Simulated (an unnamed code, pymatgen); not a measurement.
**What does TiRuSe₂S₂ look like in a diffractometer?**

```
sample
1.0
    5.5580915400     0.0000000000     0.0000000000
    0.0000000000     3.3946787500     0.0000000000
   -0.2531800400     0.0000000000     5.8649524400
Ru Se Ti S
1 2 1 2
Direct
0.50000000 0.50000000 0.00000000
0.33308000 0.00000000 0.72817000
0.66692000 0.00000000 0.27183000
0.00000000 0.00000000 0.00000000
0.82790000 0.50000000 0.75308000
0.17210000 0.50000000 0.24692000
```

The structure is made up (other elements in a known structure type) and was relaxed with DFT (PBEsol) in that symmetry; it need not be stable.

Q: Which lines appear with Cu Kα1 X-rays, λ = 1.54056 Å between 10° and 55°, and how strong are they (lines of intensity 1 or more; isotropic B of 1.04 Å² (Ru), 0.89 Å² (Se), 1.51 Å² (Ti) and 1.16 Å² (S))?

| 2θ (°) | d (Å) | I | hkl |
| --- | --- | --- | --- |
| 15.094 | 5.8650 | 58.9 | 001 |
| 15.947 | 5.5529 | 29.4 | 100 |
| 21.540 | 4.1220 | 20.2 | 1 0 -1 |
| 22.501 | 3.9482 | 1.3 | 101 |
| 26.230 | 3.3947 | 1.1 | 010 |
| 30.398 | 2.9380 | 7.3 | 011 |
| 30.457 | 2.9325 | 2.9 | 002 |
| 30.847 | 2.8963 | 1.7 | 110 |
| 34.189 | 2.6204 | 1.0 | 1 1 -1 |
| 34.825 | 2.5740 | 100.0 | 111 |
| 35.130 | 2.5524 | 47.7 | 2 0 -1 |
| 40.621 | 2.2191 | 10.9 | 012 |
| 42.005 | 2.1492 | 4.8 | 210 |
| 43.378 | 2.0843 | 34.3 | 1 1 -2 |
| 43.893 | 2.0610 | 10.0 | 2 0 -2 |
| 44.417 | 2.0379 | 18.1 | 112 |
| 45.388 | 1.9965 | 6.2 | 211 |
| 45.933 | 1.9741 | 14.9 | 202 |
| 46.408 | 1.9550 | 7.1 | 003 |
| 50.089 | 1.8196 | 3.5 | 103 |
| 53.978 | 1.6973 | 13.5 | 020 |

The strongest lines are 111 at 34.83°, 001 at 15.09° and 2 0 -1 at 35.13°. These are simulated lines (pymatgen; kinematic powder X-ray diffraction, neutral independent atoms without anomalous dispersion, Lorentz-polarisation factor of an unpolarised beam without monochromator).

Intensity goes as |F|² × multiplicity × Lorentz-polarisation factor, with F = Σ f exp(−B s²) × Σ exp 2πi(hx + ky + lz) over the elements, s = sin θ/λ (f in electrons):

| hkl | s (Å⁻¹) | Ru: f·T × phase sum | Se: f·T × phase sum | Ti: f·T × phase sum | S: f·T × phase sum | abs F | m | LP | I |
| --- | --- | --- | --- | --- | --- | --- | --- | --- | --- |
| 111 | 0.194 | 33.93 × (1.00) | 26.32 × (1.85) | 15.32 × (1.00) | 10.79 × (1.75) | 116.9 | 4 | 19.6 | 100.0 |
| 2 0 -1 | 0.196 | 33.82 × (1.00) | 26.23 × (1.85) | 15.26 × (1.00) | 10.74 × (1.64) | 115.2 | 2 | 19.2 | 47.7 |
| 210 | 0.233 | 31.47 × (-1.00) | 24.46 × (-1.01) | 13.86 × (1.00) | 9.68 × (1.12) | 31.4 | 4 | 12.9 | 4.8 |

For 111, |F| is 95 % of what all atoms in phase would give; for 210 it is 28 %.

Wall times of the underlying runs (TiRuSe2S2), all on 4 threads of Arm Neoverse V1, shared host:

| program | run | level | atoms | k-mesh | cutoff | wall time |
| --- | --- | --- | --- | --- | --- | --- |
| pymatgen | X-ray powder pattern | – | – | – | – | 1.8 s |
| unnamed code | cell relaxation | PBEsol | 6 | 5×8×5 | 420 eV | 47 s |

[Logs are printed without paths, hosts, clocks, repeated set-up lines and the standing remarks that a program may print on its own settings, such as how far it seeks lower states.]

[A formula made up here can match a known compound.]
